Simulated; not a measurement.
# Offsets and T(E) for GaN/AlN, part 5 of 5

Is the second crystal in GaN/AlN a barrier for electrons, for holes, or both? The lead is GaN zinc blende(111) and the layer set into it AlN zinc blende(111), on a common net of side 3.217 Å (+0.0 % and +3.4 % against typed lattice constants near PBE's). Layer spacings come from each crystal relaxed along the normal on that net, and the joins take bond lengths estimated from both crystals. The first steps treat the bulk crystals alone. PBEsol has lattice constants of its own, so the true strain differs. A measured valence offset exists (0.60 eV, GaN higher) and is compared at the end.

PBEsol DFT, plane waves, PAW files (the session's first sound run).

So far. Step 11 (Aligning the bands): The valence offset is -0.75 eV. The program warns that the averaged potential varies by up to 0.1 eV inside a window, over its limit of 0.03 eV, so these middles are not quite bulk-like. The climbs have opposite signs, a built-in field, so the offset depends on where the windows lie.

## (14) T(E) with relaxed joins, stack GaN 14 / AlN 10, barrier thickness 12.48 Å

This step: PBEsol DFT, plane waves, PAW files; ballistic transmission by layer matching, the first crystal as both leads.

T(E) again on the relaxed positions.

input.yaml

```yaml
crystal:
  lattice:
    - [3.217, 0.0, 0.0]
    - [-1.6085, 2.786003724, 0.0]
    - [0.0, 0.0, 30.5458340134]
  atoms:
    - { symbol: "N", position: [0.0, 0.0, -0.0002454795] }
    - { symbol: Ga, position: [0.3333333333, 0.6666666667, 0.0207794221] }
    - { symbol: "N", position: [0.3333333333, 0.6666666667, 0.0845921138] }
    - { symbol: Ga, position: [0.6666666667, 0.3333333333, 0.1053363585] }
    - { symbol: "N", position: [0.6666666667, 0.3333333333, 0.1691842276] }
    - { symbol: Ga, position: [0.0, 0.0, 0.1899284723] }
    - { symbol: "N", position: [0.0, 0.0, 0.2537763414] }
    - { symbol: Ga, position: [0.3333333333, 0.6666666667, 0.2745205861] }
    - { symbol: "N", position: [0.3333333333, 0.6666666667, 0.3383684552] }
    - { symbol: Ga, position: [0.6666666667, 0.3333333333, 0.3591126999] }
    - { symbol: "N", position: [0.6666666667, 0.3333333333, 0.4229605689] }
    - { symbol: Ga, position: [0.0, 0.0, 0.4437048137] }
    - { symbol: "N", position: [0.0, 0.0, 0.5075637286] }
    - { symbol: Ga, position: [0.3333333333, 0.6666666667, 0.5284330644] }
    - { symbol: "N", position: [0.3333333333, 0.6666666667, 0.5926835013] }
    - { symbol: Al, position: [0.6666666667, 0.3333333333, 0.6116037897] }
    - { symbol: "N", position: [0.6666666667, 0.3333333333, 0.6738330398] }
    - { symbol: Al, position: [0.0, 0.0, 0.6932519347] }
    - { symbol: "N", position: [0.0, 0.0, 0.7554458284] }
    - { symbol: Al, position: [0.3333333333, 0.6666666667, 0.7748376845] }
    - { symbol: "N", position: [0.3333333333, 0.6666666667, 0.8370233722] }
    - { symbol: Al, position: [0.6666666667, 0.3333333333, 0.8564257187] }
    - { symbol: "N", position: [0.6666666667, 0.3333333333, 0.9186347898] }
    - { symbol: Al, position: [0.0, 0.0, 0.937884063] }
kpoints:
  mp_grid: { grid: [12, 12, 1] }
scf:
  occupations: { method: fixed }
  max_iter: 120
hamiltonian:
  xc: pbesol
output:
  eigenvalues: true
  dos: null
  transmission:
    leads: [[6, 8]]
    kpoints: [[0.0, 0.0]]
    e_range: [-1.5, 3.5]
    de: 0.06
  write_potential: true
  write_density: true
  volumetric_format: npy
checkpoint:
  write: relaxed.run
  compress: false
  write_wavefunctions: false
```

On the command line:

```console
$ dft run input.yaml --threads 4 --pin off --max-ram 10240MiB --backend cpu --events-out ev --progress --plain --runs-dir out
```

Numbers of over 12 decimals in the logs are rounded to 6 here.

Log:

```text
[...]
Crystal: 24 atoms, lattice volume = 273.769 Å³
Basis set: ecut = 420 eV, 5431 PW (Γ)
Bands: 107, of which v1, the nominal top of the filled ones, is band 83 counted from 1 (82 counted from 0)
Symmetry: 6 space group operations
[...]
k-points: 19 of 144 (time reversal used)
[...]
SCF iter   1: F=—  HF=-33389.016513 eV  |F-HF|=—  |Δ(HF+E_count)|=         —  Δρ=1.13e-2  dr2=3.76e-1  ethr=1.77e-3  ⟨swp⟩=4.7  Hψ=6752  notcnv=0  defer=398
[...]
SCF iter   8: F=-33388.910071 eV  HF=-33388.910071 eV  |F-HF|=7.71e-10  |Δ(HF+E_count)|=   7.03e-8  Δρ=2.43e-6  dr2=1.54e-8  ethr=6.02e-11  ⟨swp⟩=16.1  Hψ=10647  notcnv=0
SCF 1 converged in 8 iterations: F = -33388.910071 eV  dr2 = 1.54e-8
[...]
transmission: 4 of 39 steps passed
transmission: 8 of 39 steps passed
[...]
transmission: 39 of 39 steps passed
SCF converged after 8 iterations
Free energy (F): -33388.910071 eV
[...]
Internal energy: -33388.910071 eV  (E = F + TS)
E sigma→0 (E₀):  -33388.910071 eV
Fermi energy:    8.296972 eV
[...]
--- Band table (eV; the first three rows and the last of 19) ---
  k-point 0: bands = [... 79 lower, 8.1598, 8.2523, 8.2970, 8.2970, 10.1752, 10.8013, 11.1670, 11.8402, ... 20 higher]
  k-point 1: bands = [... 79 lower, 7.9777, 8.0929, 8.2212, 8.2368, 10.7320, 11.2067, 11.5668, 12.1560, ... 20 higher]
  k-point 2: bands = [... 79 lower, 7.7882, 7.9042, 8.0589, 8.0620, 11.6256, 11.9563, 12.3320, 12.7709, ... 20 higher]
  k-point 18: bands = [... 79 lower, 6.4295, 6.6455, 6.6667, 6.6945, 13.5599, 13.5614, 13.6346, 13.7660, ... 20 higher]
--- Transmission ---
  basis      : 85 plane waves across, 39 finite elements along
  points     : 1, as listed
[...]
channels       : 0.000000e0 a spin
[...]
slowest decay  : 0.1165 /Å at (0.0000, 0.0000)
  junction   : crystal 0 to crystal 0, 9.04 to 37.01 Å
    transmission   : 0.000000e0 a spin
[...]
```

Wall time 16 s (4 threads of Intel Xeon Platinum 8488C (Sapphire Rapids), shared host); peak memory 1.1 GiB.

This step gave:

| Item | Value |
| --- | --- |
| gap on the k-mesh | 1.878 eV |
| potential step in the lower lead | 32.8 meV |

One spin. Transmission, mean over the listed wavevectors against energy, zero at the highest filled level on the SCF mesh:

energy (eV), transmission, mean over the listed wavevectors and a bar:
```
    -1.50      0.922 ############################
    -1.32      0.990 ##############################
    -1.26      0.999 ##############################
    -1.14      0.977 #############################
    -0.96      0.856 ##########################
    -0.84      0.714 #####################
    -0.66      0.440 #############
    -0.48      0.278 ########
    -0.30      0.171 #####
    -0.12      0.098 ###
     0.00      0.056 ##
     0.06      0.034 #
     0.24      0.000 
     0.36      0.000 
     0.54      0.000 
     0.72      0.000 
     0.90      0.000 
     1.08      0.000 
     1.26      0.000 
     1.44      0.000 
     1.62      0.000 
     1.74      0.008 
     1.92      0.019 #
     2.10      0.033 #
     2.28      0.054 ##
     2.46      0.090 ###
     2.64      0.157 #####
     2.82      0.280 ########
     2.94      0.410 ############
     3.12      0.676 ####################
     3.30      0.922 ############################
     3.48      0.997 ##############################
```

At the listed wavevectors the lead's channels close after +0.12 eV and open again at +1.68 eV (grid energies). At +1.88 eV, 0.2 eV over the upper of these grid energies, the mean transmission is 0.017, and at -0.08 eV it is 0.084. In the worse lead the potential repeats within 33 meV, which the program flags as too much for a lead, so a field runs through the lead, as a polar stacking gives, or the lead is short.

## (15) Band offsets on the relaxed joins

This step: Band offsets by the line-up of averaged potentials, PBEsol DFT, plane waves, PAW files.

The spacings at the joins set the interface dipole, so the alignment is repeated on the relaxed stack.

align.yaml

```yaml
offset:
  left: { bulk: { run: GaN.run }, window: [5.804, 10.972], period: 2.5839 }
  right: { bulk: { run: AlN.run }, window: [21.605, 25.764], period: 2.4917 }
  interface: { run: relaxed.run, axis: 3 }
```

On the command line:

```console
$ dft align-bands align.yaml -- --threads 4 --pin off
```

Log:

```text
valence offset -0.569 eV, conduction offset +0.780 eV (right less left)
[...]
line-up +0.3523 eV
[...]
```

Elapsed: 0.1 s, on 4 threads.

This step gave:

```yaml
valence_band_offset: -0.5690 eV
conduction_band_offset: 0.7800 eV
line_up_of_the_mean_potentials: 0.3523 eV
climb_of_the_potential_across_the_left_window: -0.06502 eV
climb_of_the_potential_across_the_right_window: 0.05997 eV
```

The valence offset is -0.57 eV. The program warns that the averaged potential varies by up to 0.065 eV inside a window, over its limit of 0.03 eV, so these middles are not quite bulk-like. The climbs have opposite signs, a built-in field, so the offset depends on where the windows lie. By hand: the valence edge lies +4.246 eV from the mean potential in the first crystal and +3.325 eV in the second, and the means differ by +0.352 eV across the join, so the offset is (+3.325) − (+4.246) + (+0.352) = -0.569 eV.

## (16) A repeat with changed settings

This step: PBEsol DFT, plane waves, PAW files; ballistic transmission by layer matching, the first crystal as both leads; changed: output.transmission.e_range = [-0.02, 0.02], output.transmission.de = 0.01.

System of this step: GaN (14) / AlN (2). The cell holds 16 atoms: 8 N, 7 Ga and 1 Al. Its edges and angles: a = 3.217 Å, b = 3.217 Å, c = 20.663 Å, α = 85.5°, β = 94.5°, γ = 120.0°. Regions: 0: GaN, 14 atoms (7 N and 7 Ga); 1: AlN, 2 atoms (1 N and 1 Al). The structure's axis is c.

This run repeats an earlier one, its twin (the barrier run, GaN 14 / AlN 2), with two settings changed (output.transmission.e_range, output.transmission.de; files written aside). The setting was drawn as a possible misstep, on purpose. Where the input is shown as a difference, that is against the step before, not the twin.

input.yaml

```yaml
crystal:
  lattice:
    - [3.217, 0.0, 0.0]
    - [-1.6085, 2.786003724, 0.0]
    - [-1.6085, 0.928667908, 20.5792121358]
  atoms:
    - { symbol: "N", position: [0.0, 0.0, 0.0] }
    - { symbol: Ga, position: [0.3435969309, 0.6564030691, 0.0307907928] }
    - { symbol: "N", position: [0.3751868415, 0.6248131585, 0.1255605244] }
    - { symbol: Ga, position: [0.7187837724, 0.2812162276, 0.1563513171] }
    - { symbol: "N", position: [0.7503736829, 0.2496263171, 0.2511210487] }
    - { symbol: Ga, position: [0.0939706138, -0.0939706138, 0.2819118415] }
    - { symbol: "N", position: [0.1255605244, -0.1255605244, 0.3766815731] }
    - { symbol: Ga, position: [0.4691574553, 0.5308425447, 0.4074723658] }
    - { symbol: "N", position: [0.5007473658, 0.4992526342, 0.5022420974] }
    - { symbol: Ga, position: [0.8443442967, 0.1556557033, 0.5330328902] }
    - { symbol: "N", position: [0.8759342073, 0.1240657927, 0.6278026218] }
    - { symbol: Ga, position: [0.2195311382, -0.2195311382, 0.6585934145] }
    - { symbol: "N", position: [0.2511210487, -0.2511210487, 0.7533631461] }
    - { symbol: Ga, position: [0.5947179796, 0.4052820204, 0.7841539389] }
    - { symbol: "N", position: [0.6259978293, 0.3740021707, 0.8779934879] }
    - { symbol: Al, position: [0.9688821261, 0.0311178739, 0.9066463782] }
kpoints:
  mp_grid: { grid: [12, 12, 1] }
scf:
  occupations: { method: fixed }
  max_iter: 120
hamiltonian:
  xc: pbesol
output:
  eigenvalues: true
  transmission:
    leads: [[6, 8]]
    kpoints: [[0.0, 0.0]]
    e_range: [-0.02, 0.02]
    de: 0.01
  write_potential: true
  write_density: true
  volumetric_format: npy
```

On the command line:

```console
$ dft run input.yaml --threads 4 --pin off --max-ram 10240MiB --backend cpu --events-out ev --progress --plain --runs-dir out
```

Log:

```text
[...]
Crystal: 16 atoms, lattice volume = 184.443 Å³
Basis set: ecut = 420 eV, 3663 PW (Γ)
Bands: 83, of which v1, the nominal top of the filled ones, is band 67 counted from 1 (66 counted from 0)
Symmetry: 2 space group operations
k-points: 43 of 144 (time reversal used)
[...]
SCF iter   1: F=—  HF=-29765.681165 eV  |F-HF|=—  |Δ(HF+E_count)|=         —  Δρ=1.20e-2  dr2=2.69e-1  ethr=1.77e-3  ⟨swp⟩=4.7  Hψ=11165  notcnv=0  defer=571
[...]
SCF iter   8: F=-29765.604370 eV  HF=-29765.604370 eV  |F-HF|=1.45e-9  |Δ(HF+E_count)|=   2.67e-9  Δρ=2.61e-6  dr2=1.76e-8  ethr=7.46e-11  ⟨swp⟩=12.3  Hψ=12971  notcnv=0
SCF 1 converged in 8 iterations: F = -29765.604370 eV  dr2 = 1.76e-8
[...]
transmission: 4 of 27 steps passed
transmission: 12 of 27 steps passed
transmission: 20 of 27 steps passed
transmission: 27 of 27 steps passed
SCF converged after 8 iterations
Free energy (F): -29765.604370 eV
[...]
Internal energy: -29765.604370 eV  (E = F + TS)
E sigma→0 (E₀):  -29765.604370 eV
Fermi energy:    9.051802 eV
[...]
--- Band table (eV; the first three rows and the last of 43) ---
  k-point 0: bands = [... 63 lower, 8.8554, 8.9933, 8.9933, 9.0518, 10.7410, 11.7996, 11.9180, 12.9259, ... 12 higher]
  k-point 1: bands = [... 63 lower, 8.6535, 8.8158, 8.9260, 8.9831, 11.3583, 12.1284, 12.2884, 13.2494, ... 12 higher]
  k-point 2: bands = [... 63 lower, 8.4459, 8.5853, 8.7643, 8.7681, 12.3272, 12.7229, 13.0025, 13.7634, ... 12 higher]
  k-point 42: bands = [... 63 lower, 7.6949, 7.7799, 8.0518, 8.1242, 12.1019, 12.8004, 12.9613, 13.6747, ... 12 higher]
--- Transmission ---
  basis      : 85 plane waves across, 27 finite elements along
  points     : 1, as listed
[...]
channels       : 1.000000e0 a spin
[...]
junction   : crystal 0 to crystal 0, 9.04 to 27.04 Å
    transmission   : 6.217859e-1 a spin
[...]
```

The job ended after 14 s (4 threads; peak memory 0.91 GiB; 53 s of CPU time).

Residual by cycle:

cycle, log10 residual and a bar from the least value:
```
        1       -0.6 ##############################
        2       -2.2 #######################
        3       -2.8 #####################
        4       -3.9 ################
        5       -4.7 #############
        6       -5.7 ########
        7       -6.7 ####
        8       -7.8
```

The run finished. A setting was moved off its sound value on purpose, so it serves as a test and not as the result.

The fault put into the input: a range too narrow for a conductance (output.transmission.e_range = [-0.02, 0.02] and output.transmission.de = 0.01).

## (17) What came out

* valence-band offset (barrier less lead): -0.748 eV
* conduction-band offset (barrier less lead): 0.601 eV
* valence-band offset, relaxed joins: -0.569 eV
* conduction-band offset, relaxed joins: 0.780 eV

On joins as laid the valence offset is -0.75 eV and the conduction offset +0.60 eV. The second crystal's gap straddles the lead's (type I), so it is a barrier for electrons and for holes. The averaged potential climbs by up to 0.10 eV across a window, a built-in field, so the offset depends on where it is read. Relaxing the joins moves the cell's gap from 1.85 to 1.88 eV. The offsets join the lowest edges, whatever their valley, so carriers of one wavevector can meet a higher barrier. On relaxed joins the offsets are -0.57 and +0.78 eV, of the same type. Experiment puts the valence edge of GaN 0.60 ± 0.24 eV above that of AlN (photoemission on the polar wurtzite face, quoted from earlier work; Band offsets of non-polar A-plane GaN/AlN and AlN/GaN heterostructures measured by X-ray photoemission spectroscopy, 2014). This run gives +0.57 eV, within 0.1 eV of it. Strain and layer thickness needn't match the sample's. A semilocal functional narrows gaps, and that error enters the offsets. The transmission is the mean over the listed wavevectors alone, without spin-orbit coupling.

[Logs are printed without paths, hosts, clocks, repeated set-up lines and the standing remarks that a program may print on its own settings, such as how far it seeks lower states.]

[Hosts, paths, dates, database ids (printed as entryN), source tags and the programs' standing remarks are cut or masked in the printed files.]
